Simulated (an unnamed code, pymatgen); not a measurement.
**What cell gives these lines?**

The list is the powder pattern of one crystalline phase, taken with neutrons of λ = 2.41 Å. Its formula is BeGeBi2. Its calculated density is 7.18 g/cm³.

Calculated pattern (pymatgen): kinematic powder neutron diffraction, constant wavelength, bound coherent scattering lengths of natural elements, Lorentz factor 1/(sin² θ cos θ), nuclear scattering alone, no thermal factor. Listed are lines of intensity 1 or more between 0° and 75°.

| 2θ (°) | d (Å) | I |
| --- | --- | --- |
| 25.411 | 5.4787 | 1.1 |
| 39.776 | 3.5422 | 100.0 |
| 53.691 | 2.6684 | 4.1 |
| 63.874 | 2.2780 | 2.8 |
| 67.337 | 2.1736 | 82.9 |
| 67.804 | 2.1604 | 39.0 |
| 73.678 | 2.0098 | 2.2 |

Find the lattice, the cell and the symmetry.

A cell with tetragonal axes accounts for every line: 1/d² = (h² + k²)/a² + l²/c². Least squares over the listed lines gives 1/a² = 0.026782 and 1/c² = 0.006534 Å⁻².

| 2θ (°) | 1/d² obs | hkl | 1/d² calc |
| --- | --- | --- | --- |
| 25.411 | 0.03331 | 101 | 0.03332 |
| 39.776 | 0.07970 | 112 | 0.07970 |
| 53.691 | 0.14045 | 211 | 0.14045 |
| 63.874 | 0.19271 | 213 | 0.19271 |
| 67.337 | 0.21167 | 204 | 0.21167 |
| 67.804 | 0.21426 | 220 | 0.21426 |
| 73.678 | 0.24757 | 301 | 0.24757 |

Cell: a = 6.1105 Å, c = 12.3716 Å; volume 461.9 Å³.

All indices obey h+k+l=2n, so the lattice is body-centred (I). Further conditions: hhl: 2h+l=4n (conditions on zones mark glide planes, those on rows screw axes). Absences alone leave I4_1md and I-42d; intensities must choose among them. The listed lines don't settle it: they also obey conditions that the true group lacks (for one, hk0: k=2n), since the lines that break them are weak, overlapped or out of range. Groups such as I4_1/amd and I4_1/a, each with conditions of its own, can't be excluded from this list.

Z = ρV/(1.6605 M) = 7.18 × 461.9/(1.6605 × 499.61) = 4.00, so Z = 4.

Structure used (BeGeBi2, I-42d (no. 122)):

| site | atom | x | y | z |
| --- | --- | --- | --- | --- |
| 8d | Bi | 0.2856 | 3/4 | 1/8 |
| 4a | Ge | 0 | 1/2 | 1/4 |
| 4b | Be | 1/2 | 0 | 1/4 |

The structure is made up (other elements in a known structure type) and was relaxed with DFT (PBE) in that symmetry; it need not be stable.

Measured cost of the runs behind these results (BeGeBi2), all on 4 threads of Arm Neoverse V1, shared host:

| program | run | level | atoms | k-mesh | cutoff | wall time |
| --- | --- | --- | --- | --- | --- | --- |
| pymatgen | neutron powder pattern | – | – | – | – | 1.5 s |
| unnamed code | cell relaxation | PBE | 8 | 6×6×6 | 420 eV | 48 s |

[A formula made up here can match a known compound.]
